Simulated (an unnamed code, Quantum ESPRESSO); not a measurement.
# Screening and band shifts of 1T-SnI2, 1 layer, part 3 of 5

How does 1T-SnI2, 1 layer respond to a gate-like field without added charge?

Quantum ESPRESSO 7.5; plane-wave DFT, LDA, GBRV ultrasoft pseudopotentials; geometry and cross-check by the unnamed code with PAW datasets.

So far. Step 3 (SCF with pw.x: no field): The run needed 13 iterations to bring the estimated error under 1e-09 Ry; the largest force on any atom, held or free, is 0.38 eV/Å. Step 4 (Electrostatic potential): The vacuum is flat to 0.1 meV/Å, so its level is well defined. Inside the slab the curve depends on the local part of the pseudopotentials; only the vacuum level has a meaning of its own.

## Step 5: Band structure: no field

A bands run reads the converged density and follows the path given under K_POINTS.

f0.bands.in reads:

```
&control
  prefix = 'f0.bands'
  outdir = './out'
  pseudo_dir = './pseudo'
  calculation = 'bands'
  tefield = .true.
  dipfield = .true.
/
&system
  ibrav = 0
  nat = 3
  ntyp = 2
  ecutwfc = 40
  ecutrho = 200
  occupations = 'smearing'
  smearing = 'fd'
  degauss = 0.004
  edir = 3
  emaxpos = 0.97
  eopreg = 0.04
  eamp = 0.0
  nbnd = 20
/
&electrons
  conv_thr = 1e-07
  mixing_beta = 0.4
  electron_maxstep = 120
  mixing_mode = 'local-TF'
/
ATOMIC_SPECIES
  I   126.9045  i_lda_v1.uspp.F.UPF
  Sn  118.7100  sn_lda_v1.4.uspp.F.UPF
CELL_PARAMETERS angstrom
  4.58113502946374 -0.00000000000000 0.00000000000000
  -2.29056751473187 3.96737931368238 -0.00000000000000
  0.00000000000000 0.00000000000000 18.78885438200000
ATOMIC_POSITIONS crystal
  I   0.666666666667 0.333333333333 0.401924135219
  Sn  0.000000000000 -0.000000000000 0.500000036772
  I   0.333333333333 0.666666666667 0.598075828009
K_POINTS crystal_b
4
  0.0000000000 0.0000000000 0.0000000000 14
  0.5000000000 0.0000000000 0.0000000000 14
  0.3333333333 0.3333333333 0.0000000000 14
  0.0000000000 0.0000000000 0.0000000000 1
```

On the command line:

```
$ cp -r out/f0.save out/f0.bands.save
$ cp out/f0.xml out/f0.bands.xml
$ OMP_NUM_THREADS=1 mpirun -n 4 pw.x -nk 4 -in f0.bands.in > f0.bands.out
```

Log:

```text
[banner, memory and clock lines left out]
Program PWSCF v.7.5 starts

          URL

     Presently no symmetry can be used with electric field

     Atomic positions and unit cell read from directory:
     ./out/f0.bands.save/

     G-vector sticks info

     bravais-lattice index     =            0
     lattice parameter (alat)  =       8.6571  a.u.
     unit-cell volume          =    2304.4841 (a.u.)^3
     number of atoms/cell      =            3
     number of atomic types    =            2
     number of electrons       =        28.00
     number of Kohn-Sham states=           20
     kinetic-energy cutoff     =      40.0000  Ry
     charge density cutoff     =     200.0000  Ry
     Exchange-correlation=  SLA  PZ   NOGX NOGC
                           (   1   1   0   0   0   0   0)

     celldm(1)=   8.657091  celldm(2)=   0.000000  celldm(3)=   0.000000
     celldm(4)=   0.000000  celldm(5)=   0.000000  celldm(6)=   0.000000

     crystal axes: (cart. coord. in units of alat)
               a(1) = (   1.000000  -0.000000   0.000000 )
               a(2) = (  -0.500000   0.866025  -0.000000 )
               a(3) = (   0.000000   0.000000   4.101354 )

     reciprocal axes: (cart. coord. in units 2 pi/alat)
               b(1) = (  1.000000  0.577350 -0.000000 )
               b(2) = (  0.000000  1.154701 -0.000000 )
               b(3) = (  0.000000  0.000000  0.243822 )

     PseudoPot. # 1 for I  read from file:
     ./pseudo/i_lda_v1.uspp.F.UPF
     Pseudo is Ultrasoft + core correction, Zval =  7.0
     Generated by new atomic code, or converted to UPF format
     Using radial grid of  893 points,  6 beta functions with:
                l(1) =   0
                l(2) =   0
                l(3) =   1
                l(4) =   1
                l(5) =   2
                l(6) =   2
     Q(r) pseudized with  8 coefficients,  rinner =    1.500   1.500   1.500
                                                       1.500   1.500

     PseudoPot. # 2 for Sn read from file:
     ./pseudo/sn_lda_v1.4.uspp.F.UPF
     Pseudo is Ultrasoft + core correction, Zval = 14.0
     Generated by new atomic code, or converted to UPF format
     Using radial grid of  891 points,  6 beta functions with:
                l(1) =   0
                l(2) =   0
                l(3) =   1
                l(4) =   1
                l(5) =   2
                l(6) =   2
     Q(r) pseudized with  8 coefficients,  rinner =    1.350   1.350   1.350
                                                       1.350   1.350

     atomic species   valence    mass     pseudopotential
     I                 7.00   126.90450     I ( 1.00)
     Sn               14.00   118.71000     Sn( 1.00)

     No symmetry found

   Cartesian axes

     site n.     atom                  positions (alat units)
         1        I      tau(   1) = (   0.5000000   0.2886751   1.6484330  )
         2        Sn     tau(   2) = (   0.0000000   0.0000000   2.0506769  )
         3        I      tau(   3) = (  -0.0000000   0.5773503   2.4529204  )

     number of k points=    43  Fermi-Dirac smearing, width (Ry)=  0.0040
                       cart. coord. in units 2pi/alat
        k(    1) = (   0.0000000   0.0000000   0.0000000), wk =   0.0465116
        k(    2) = (   0.0357143   0.0206197   0.0000000), wk =   0.0465116
        k(    3) = (   0.0714286   0.0412393   0.0000000), wk =   0.0465116
        k(    4) = (   0.1071429   0.0618590   0.0000000), wk =   0.0465116
        k(    5) = (   0.1428571   0.0824786   0.0000000), wk =   0.0465116
        k(    6) = (   0.1785714   0.1030983   0.0000000), wk =   0.0465116
        k(    7) = (   0.2142857   0.1237179   0.0000000), wk =   0.0465116
        k(    8) = (   0.2500000   0.1443376   0.0000000), wk =   0.0465116
        k(    9) = (   0.2857143   0.1649572   0.0000000), wk =   0.0465116
        k(   10) = (   0.3214286   0.1855769   0.0000000), wk =   0.0465116
        k(   11) = (   0.3571429   0.2061965   0.0000000), wk =   0.0465116
        k(   12) = (   0.3928571   0.2268162   0.0000000), wk =   0.0465116
        k(   13) = (   0.4285714   0.2474358   0.0000000), wk =   0.0465116
        k(   14) = (   0.4642857   0.2680555   0.0000000), wk =   0.0465116
        k(   15) = (   0.5000000   0.2886751   0.0000000), wk =   0.0465116
        k(   16) = (   0.4880952   0.3092948   0.0000000), wk =   0.0465116
        k(   17) = (   0.4761905   0.3299144   0.0000000), wk =   0.0465116
        k(   18) = (   0.4642857   0.3505341   0.0000000), wk =   0.0465116
        k(   19) = (   0.4523810   0.3711537   0.0000000), wk =   0.0465116
        k(   20) = (   0.4404762   0.3917734   0.0000000), wk =   0.0465116
        k(   21) = (   0.4285714   0.4123930   0.0000000), wk =   0.0465116
        k(   22) = (   0.4166667   0.4330127   0.0000000), wk =   0.0465116
        k(   23) = (   0.4047619   0.4536324   0.0000000), wk =   0.0465116
        k(   24) = (   0.3928571   0.4742520   0.0000000), wk =   0.0465116
        k(   25) = (   0.3809524   0.4948717   0.0000000), wk =   0.0465116
        k(   26) = (   0.3690476   0.5154913   0.0000000), wk =   0.0465116
        k(   27) = (   0.3571429   0.5361110   0.0000000), wk =   0.0465116
        k(   28) = (   0.3452381   0.5567306   0.0000000), wk =   0.0465116
        k(   29) = (   0.3333333   0.5773503   0.0000000), wk =   0.0465116
        k(   30) = (   0.3095238   0.5361110   0.0000000), wk =   0.0465116
        k(   31) = (   0.2857143   0.4948717   0.0000000), wk =   0.0465116
        k(   32) = (   0.2619048   0.4536324   0.0000000), wk =   0.0465116
        k(   33) = (   0.2380952   0.4123930   0.0000000), wk =   0.0465116
        k(   34) = (   0.2142857   0.3711537   0.0000000), wk =   0.0465116
        k(   35) = (   0.1904762   0.3299144   0.0000000), wk =   0.0465116
        k(   36) = (   0.1666667   0.2886751   0.0000000), wk =   0.0465116
        k(   37) = (   0.1428571   0.2474358   0.0000000), wk =   0.0465116
        k(   38) = (   0.1190476   0.2061965   0.0000000), wk =   0.0465116
        k(   39) = (   0.0952381   0.1649572   0.0000000), wk =   0.0465116
        k(   40) = (   0.0714286   0.1237179   0.0000000), wk =   0.0465116
        k(   41) = (   0.0476190   0.0824786   0.0000000), wk =   0.0465116
        k(   42) = (   0.0238095   0.0412393   0.0000000), wk =   0.0465116
        k(   43) = (   0.0000000   0.0000000   0.0000000), wk =   0.0465116

     Dense  grid:   110229 G-vectors     FFT dimensions: (  40,  40, 160)

     Smooth grid:    78785 G-vectors     FFT dimensions: (  36,  36, 144)

     Check: negative core charge=   -0.000002

     The potential is recalculated from file :
[...]
-23.4375 -23.4304 -23.4274 -23.4240 -23.4213 -14.4737 -14.3025  -9.0033
    -5.8203  -4.8254  -4.7310  -3.9448  -3.7804  -3.2859  -0.0550   0.7213
     0.9755   2.4881   3.9182   4.2618

          k = 0.4286 0.2474 0.0000 (  9865 PWs)   bands (ev):

   -23.4379 -23.4304 -23.4275 -23.4238 -23.4210 -14.4372 -14.2996  -9.0427
    -5.8966  -4.8383  -4.7689  -3.9476  -3.7950  -3.3505  -0.0406   0.7447
     0.9901   2.4244   4.1639   4.4495

          k = 0.4643 0.2681 0.0000 (  9850 PWs)   bands (ev):

   -23.4381 -23.4304 -23.4275 -23.4236 -23.4208 -14.4118 -14.3003  -9.0679
    -5.9429  -4.8427  -4.7919  -3.9523  -3.8041  -3.3900  -0.0337   0.7580
     0.9969   2.3844   4.4204   4.5933

          k = 0.5000 0.2887 0.0000 (  9860 PWs)   bands (ev):

   -23.4382 -23.4304 -23.4275 -23.4236 -23.4208 -14.4024 -14.3013  -9.0765
    -5.9584  -4.8436  -4.7997  -3.9545  -3.8072  -3.4032  -0.0317   0.7624
     0.9990   2.3708   4.6131   4.6498

          k = 0.4881 0.3093 0.0000 (  9860 PWs)   bands (ev):

   -23.4382 -23.4304 -23.4275 -23.4236 -23.4208 -14.4017 -14.3011  -9.0767
    -5.9557  -4.8454  -4.8139  -3.9538  -3.8145  -3.3906  -0.0182   0.7575
     0.9993   2.3806   4.6143   4.6532

          k = 0.4762 0.3299 0.0000 (  9870 PWs)   bands (ev):

   -23.4381 -23.4305 -23.4274 -23.4236 -23.4208 -14.3996 -14.3004  -9.0772
    -5.9478  -4.8544  -4.8510  -3.9519  -3.8354  -3.3549   0.0214   0.7437
     1.0002   2.4101   4.6181   4.6612

          k = 0.4643 0.3505 0.0000 (  9872 PWs)   bands (ev):

   -23.4380 -23.4306 -23.4273 -23.4236 -23.4209 -14.3962 -14.2994  -9.0780
    -5.9346  -4.9151  -4.8611  -3.9494  -3.8673  -3.3020   0.0842   0.7229
     1.0019   2.4591   4.6240   4.6683

          k = 0.4524 0.3712 0.0000 (  9866 PWs)   bands (ev):

   -23.4378 -23.4308 -23.4272 -23.4236 -23.4210 -14.3916 -14.2981  -9.0793
    -5.9162  -4.9892  -4.8767  -3.9468  -3.9063  -3.2390   0.1656   0.6976
     1.0044   2.5277   4.6317   4.6696

          k = 0.4405 0.3918 0.0000 (  9862 PWs)   bands (ev):

   -23.4376 -23.4311 -23.4270 -23.4237 -23.4212 -14.3858 -14.2967  -9.0810
    -5.8928  -5.0702  -4.8993  -3.9477  -3.9445  -3.1728   0.2599   0.6713
     1.0082   2.6160   4.6407   4.6619

          k = 0.4286 0.4124 0.0000 (  9852 PWs)   bands (ev):

   -23.4373 -23.4314 -23.4267 -23.4237 -23.4214 -14.3790 -14.2952  -9.0832
    -5.8646  -5.1529  -4.9299  -3.9869  -3.9429  -3.1090   0.3602   0.6468
     1.0140   2.7238   4.6431   4.6501

          k = 0.4167 0.4330 0.0000 (  9864 PWs)   bands (ev):

   -23.4370 -23.4317 -23.4265 -23.4237 -23.4216 -14.3713 -14.2940  -9.0858
    -5.8318  -5.2334  -4.9690  -4.0200  -3.9425  -3.0517   0.4589   0.6270
     1.0229   2.8512   4.6114   4.6572

          k = 0.4048 0.4536 0.0000 (  9848 PWs)   bands (ev):

   -23.4366 -23.4321 -23.4262 -23.4238 -23.4218 -14.3630 -14.2931  -9.0889
    -5.7947  -5.3085  -5.0164  -4.0444  -3.9437  -3.0034   0.5478   0.6137
     1.0368   2.9976   4.5654   4.6292

          k = 0.3929 0.4743 0.0000 (  9840 PWs)   bands (ev):

   -23.4363 -23.4324 -23.4259 -23.4238 -23.4220 -14.3541 -14.2929  -9.0923
    -5.7538  -5.3762  -5.0704  -4.0589  -3.9471  -2.9655   0.6079   0.6193
     1.0573   3.1619   4.5057   4.5602

          k = 0.3810 0.4949 0.0000 (  9828 PWs)   bands (ev):

   -23.4359 -23.4328 -23.4256 -23.4238 -23.4222 -14.3450 -14.2936  -9.0958
    -5.7101  -5.4347  -5.1281  -4.0639  -3.9532  -2.9379   0.6100   0.6681
     1.0842   3.3418   4.4349   4.5011

          k = 0.3690 0.5155 0.0000 (  9822 PWs)   bands (ev):

   -23.4355 -23.4332 -23.4254 -23.4238 -23.4225 -14.3358 -14.2954  -9.0992
    -5.6650  -5.4831  -5.1858  -4.0602  -3.9625  -2.9197   0.6192   0.6940
     1.1138   3.5328   4.3584   4.4529

          k = 0.3571 0.5361 0.0000 (  9824 PWs)   bands (ev):

   -23.4352 -23.4336 -23.4252 -23.4237 -23.4228 -14.3267 -14.2986  -9.1021
    -5.6212  -5.5208  -5.2382  -4.0493  -3.9754  -2.9092   0.6343   0.7008
     1.1400   3.7246   4.2853   4.4081

          k = 0.3452 0.5567 0.0000 (  9817 PWs)   bands (ev):

   -23.4348 -23.4340 -23.4251 -23.4235 -23.4230 -14.3181 -14.3035  -9.1042
    -5.5841  -5.5473  -5.2776  -4.0329  -3.9921  -2.9043   0.6536   0.6932
     1.1575   3.8876   4.2397   4.3540

          k = 0.3333 0.5774 0.0000 (  9819 PWs)   bands (ev):

   -23.4344 -23.4344 -23.4250 -23.4233 -23.4233 -14.3101 -14.3101  -9.1050
    -5.5630  -5.5630  -5.2931  -4.0124  -4.0124  -2.9031   0.6752   0.6752
     1.1635   3.9510   4.2788   4.2789

          k = 0.3095 0.5361 0.0000 (  9809 PWs)   bands (ev):

   -23.4351 -23.4337 -23.4251 -23.4237 -23.4227 -14.3296 -14.2968  -9.1009
    -5.5800  -5.5630  -5.2349  -4.0618  -3.9647  -2.9047   0.6192   0.7175
     1.1411   3.8559   4.0652   4.4354

          k = 0.2857 0.4949 0.0000 (  9817 PWs)   bands (ev):

   -23.4356 -23.4330 -23.4253 -23.4242 -23.4223 -14.3580 -14.2884  -9.0862
    -5.6173  -5.5266  -5.1110  -4.1153  -3.9157  -2.9040   0.5491   0.7456
     1.0839   3.7362   3.8187   4.4034

          k = 0.2619 0.4536 0.0000 (  9821 PWs)   bands (ev):

   -23.4359 -23.4325 -23.4256 -23.4246 -23.4219 -14.3956 -14.2859  -9.0585
    -5.6274  -5.4625  -4.9652  -4.1599  -3.8729  -2.8971   0.4746   0.7467
     1.0084   3.5865   3.6479   4.2845

          k = 0.2381 0.4124 0.0000 (  9835 PWs)   bands (ev):

   -23.4360 -23.4320 -23.4259 -23.4249 -23.4218 -14.4416 -14.2899  -9.0174
    -5.5964  -5.3807  -4.8121  -4.1813  -3.8416  -2.8839   0.3994   0.7124
     0.9294   3.3900   3.5994   4.1433

          k = 0.2143 0.3712 0.0000 (  9835 PWs)   bands (ev):

   -23.4358 -23.4316 -23.4262 -23.4251 -23.4219 -14.4943 -14.3002  -8.9644
    -5.5200  -5.2898  -4.6592  -4.1687  -3.8247  -2.8656   0.3210   0.6398
     0.8572   3.2398   3.5879   3.9906

          k = 0.1905 0.3299 0.0000 (  9849 PWs)   bands (ev):

   -23.4355 -23.4313 -23.4265 -23.4252 -23.4222 -14.5513 -14.3161  -8.9030
    -5.3978  -5.1929  -4.5125  -4.1196  -3.8221  -2.8434   0.2339   0.5330
     0.7936   3.1409   3.5870   3.8497

          k = 0.1667 0.2887 0.0000 (  9855 PWs)   bands (ev):

   -23.4350 -23.4311 -23.4268 -23.4253 -23.4227 -14.6101 -14.3362  -8.8382
    -5.2324  -5.0862  -4.3781  -4.0419  -3.8306  -2.8191   0.1343   0.4026
     0.7275   3.0918   3.5080   3.6661

          k = 0.1429 0.2474 0.0000 (  9849 PWs)   bands (ev):

   -23.4343 -23.4309 -23.4271 -23.4253 -23.4232 -14.6678 -14.3589  -8.7752
    -5.0288  -4.9612  -4.2623  -3.9513  -3.8442  -2.7975   0.0204   0.2647
     0.6395   3.0788   3.3507   3.5267

          k = 0.1190 0.2062 0.0000 (  9837 PWs)   bands (ev):

   -23.4336 -23.4309 -23.4275 -23.4253 -23.4237 -14.7216 -14.3823  -8.7184
    -4.8099  -4.7949  -4.1728  -3.8643  -3.8536  -2.7892  -0.1113   0.1404
     0.5172   3.0694   3.1834   3.5035

          k = 0.0952 0.1650 0.0000 (  9841 PWs)   bands (ev):

   -23.4329 -23.4310 -23.4278 -23.4252 -23.4242 -14.7692 -14.4046  -8.6710
    -4.6291  -4.5432  -4.1175  -3.8478  -3.7926  -2.8116  -0.2695   0.0518
     0.3722   3.0253   3.0472   3.6100

          k = 0.0714 0.1237 0.0000 (  9841 PWs)   bands (ev):

   -23.4323 -23.4311 -23.4281 -23.4251 -23.4246 -14.8084 -14.4239  -8.6346
    -4.4220  -4.2929  -4.0959  -3.8225  -3.7409  -2.8813  -0.4586   0.0135
     0.2374   2.8823   3.0258   3.7281

          k = 0.0476 0.0825 0.0000 (  9849 PWs)   bands (ev):

   -23.4318 -23.4312 -23.4284 -23.4251 -23.4248 -14.8375 -14.4389  -8.6092
    -4.2012  -4.0951  -4.0748  -3.7839  -3.7101  -2.9999  -0.6579   0.0212
     0.1386   2.7604   3.0105   3.5895

          k = 0.0238 0.0412 0.0000 (  9835 PWs)   bands (ev):

   -23.4315 -23.4313 -23.4285 -23.4250 -23.4250 -14.8555 -14.4483  -8.5945
    -4.0982  -3.9974  -3.9366  -3.7366  -3.7013  -3.1366  -0.8165   0.0487
     0.0815   2.6733   3.0009   3.4936

          k = 0.0000 0.0000 0.0000 (  9833 PWs)   bands (ev):

   -23.4314 -23.4314 -23.4286 -23.4250 -23.4250 -14.8616 -14.4515  -8.5897
    -4.1002  -3.8951  -3.8951  -3.7090  -3.7090  -3.2069  -0.8778   0.0630
     0.0630   2.6407   2.9975   3.4595

     XML data file, pseudopotentials, collected wavefunctions

[key lines of the parts left out:]
Dipole field          0.0000 Ry au,
```

Numbers from this step:

```
valence top, on the run's zero : -2.789 eV
gap by band count              : 1.911 eV
```

Band numbers count within the set of bands kept for display. Electronic bands along the path, in eV, zero at the highest filled level of the SCF mesh; v1 is the highest filled band, c1 the lowest empty one:

| point | v4 | v3 | v2 | v1 | c1 | c2 | c3 | c4 |
| --- | --- | --- | --- | --- | --- | --- | --- | --- |
| Γ | -1.08 | -0.89 | -0.89 | -0.39 | 1.94 | 2.88 | 2.88 | 5.46 |
| halfway | -1.63 | -1.17 | -0.87 | -0.09 | 2.59 | 3.33 | 3.49 | 5.72 |
| M | -1.98 | -1.14 | -0.99 | -0.58 | 2.79 | 3.58 | 3.82 | 5.19 |
| halfway | -2.15 | -1.20 | -1.12 | -0.23 | 3.28 | 3.45 | 3.84 | 5.67 |
| K | -2.47 | -1.19 | -1.19 | -0.08 | 3.49 | 3.49 | 3.98 | 6.77 |
| halfway | -1.56 | -1.22 | -1.01 | 0.00 | 2.95 | 3.22 | 3.55 | 5.91 |
| Γ | -1.08 | -0.89 | -0.89 | -0.39 | 1.94 | 2.88 | 2.88 | 5.46 |

Along this path the valence top lies between K and Γ and the conduction bottom at Γ.

## Step 6: Ground state: field 0.1 V/Å

eamp is the field in Hartree atomic units (1 a.u. = 51.42 V/Å). With dipfield on, it is the field in the vacuum beside an isolated sheet. The run starts from the density of the one before.

f1.in reads:

```
&control
  prefix = 'f1'
  outdir = './out'
  pseudo_dir = './pseudo'
  calculation = 'scf'
  tprnfor = .true.
  tefield = .true.
  dipfield = .true.
/
&system
  ibrav = 0
  nat = 3
  ntyp = 2
  ecutwfc = 40
  ecutrho = 200
  occupations = 'smearing'
  smearing = 'fd'
  degauss = 0.004
  edir = 3
  emaxpos = 0.97
  eopreg = 0.04
  eamp = 0.00194469
/
&electrons
  conv_thr = 1e-09
  mixing_beta = 0.4
  electron_maxstep = 120
  mixing_mode = 'plain'
  startingpot = 'file'
/
ATOMIC_SPECIES
  I   126.9045  i_lda_v1.uspp.F.UPF
  Sn  118.7100  sn_lda_v1.4.uspp.F.UPF
CELL_PARAMETERS angstrom
  4.58113502946374 -0.00000000000000 0.00000000000000
  -2.29056751473187 3.96737931368238 -0.00000000000000
  0.00000000000000 0.00000000000000 18.78885438200000
ATOMIC_POSITIONS crystal
  I   0.666666666667 0.333333333333 0.401924135219
  Sn  0.000000000000 -0.000000000000 0.500000036772
  I   0.333333333333 0.666666666667 0.598075828009
K_POINTS automatic
  6 6 1 0 0 0
```

On the command line:

```
$ cp -r out/f0.save out/f1.save
$ OMP_NUM_THREADS=1 mpirun -n 4 pw.x -nk 2 -in f1.in > f1.out
```

Log:

```text
[banner, memory and clock lines left out]
Program PWSCF v.7.5 starts
[...]
number of electrons       =        28.00
     number of Kohn-Sham states=           18
     kinetic-energy cutoff     =      40.0000  Ry
     charge density cutoff     =     200.0000  Ry
[...]
number of k points=    20  Fermi-Dirac smearing, width (Ry)=  0.0040
[...]
Dense  grid:   110229 G-vectors     FFT dimensions: (  40,  40, 160)
[...]
The initial density is read from file :
[...]
negative rho (up, down):  8.596E-05 0.000E+00
[...]
Starting wfcs are   17 randomized atomic wfcs +    1 random wfcs
[...]
negative rho (up, down):  8.573E-05 0.000E+00
[...]
estimated scf accuracy    <       0.01108968 Ry
[...]
negative rho (up, down):  8.568E-05 0.000E+00
[...]
estimated scf accuracy    <       0.06315884 Ry
[...]
negative rho (up, down):  8.566E-05 0.000E+00
[...]
estimated scf accuracy    <       0.00003436 Ry
[...]
negative rho (up, down):  8.576E-05 0.000E+00
[...]
estimated scf accuracy    <       0.00000545 Ry
[...]
negative rho (up, down):  8.582E-05 0.000E+00
[...]
estimated scf accuracy    <       0.00000017 Ry
[...]
negative rho (up, down):  8.585E-05 0.000E+00
[...]
estimated scf accuracy    <       0.00000004 Ry
[...]
negative rho (up, down):  8.587E-05 0.000E+00
[...]
estimated scf accuracy    <          5.7E-09 Ry
[...]
negative rho (up, down):  8.587E-05 0.000E+00
[...]
Computed dipole along edir(3) :
        Dipole                0.1069 Ry au,          0.2717 Debye
        Dipole field          0.0006 Ry au,
        E field amplitude [Ha a.u.]:  1.9447E-03
        Potential amp.        0.0928 Ry
        Total length         34.0856 bohr
[...]
the Fermi energy is    -1.7682 ev
!    total energy              =    -288.36627536 Ry
     estimated scf accuracy    <          3.4E-10 Ry
     smearing contrib. (-TS)   =      -0.00000000 Ry
     internal energy E=F+TS    =    -288.36627536 Ry
[...]
one-electron contribution =    -570.87092464 Ry
     hartree contribution      =     292.53444168 Ry
     xc contribution           =    -137.10422590 Ry
     ewald contribution        =     127.07478699 Ry
     electric field correction =      -0.00035350 Ry
     convergence has been achieved in   8 iterations
     negative rho (up, down):  8.587E-05 0.000E+00
[...]
Total force =     0.020966     Total SCF correction =     0.000034
[...]
```

Read from the output:

* free energy: -3923.4230 eV
* Fermi energy: -1.768 eV
* dipole along the normal: 0.05657 e·Å
* valence top, on the run's zero: -2.806 eV
* conduction bottom, on the run's zero: -0.8652 eV
* gap by band count: 1.941 eV

The dipole goes from 0.0000 to 0.0566 e Å, 0.5657 e Å per V/Å.

## Step 7: Potential by pp.x

f1.pot.in reads:

```
&inputpp
  prefix = 'f1'
  outdir = './out'
  filplot = 'f1.pot.dat'
  plot_num = 11
/
```

On the command line:

```
$ OMP_NUM_THREADS=1 mpirun -n 4 pp.x -in f1.pot.in > f1.pot.out
```

This step gave:

```
slope of the potential above                                          : 0.1000 eV/Å
upper vacuum line continued to the top atoms, over the valence top    : 6.199 eV
slope of the potential below                                          : 0.09997 eV/Å
lower vacuum line continued to the bottom atoms, over the valence top : 6.394 eV
```

The slope in the vacuum is 0.100 eV/Å for an applied 0.10 V/Å, as it should be.

(Part 3 of 5 ends here.)

[Logs are printed without paths, hosts, clocks, repeated set-up lines and the standing remarks that a program may print on its own settings, such as how far it seeks lower states.]

[Hosts, paths, dates, database ids (printed as entryN), source tags and the programs' standing remarks are cut or masked in the printed files.]

[Maps of the electrostatic potential energy from the unnamed code leave out the sawtooth potential of an applied field or a dipole correction, so their vacuum need not be flat; planar profiles and work functions include it.]
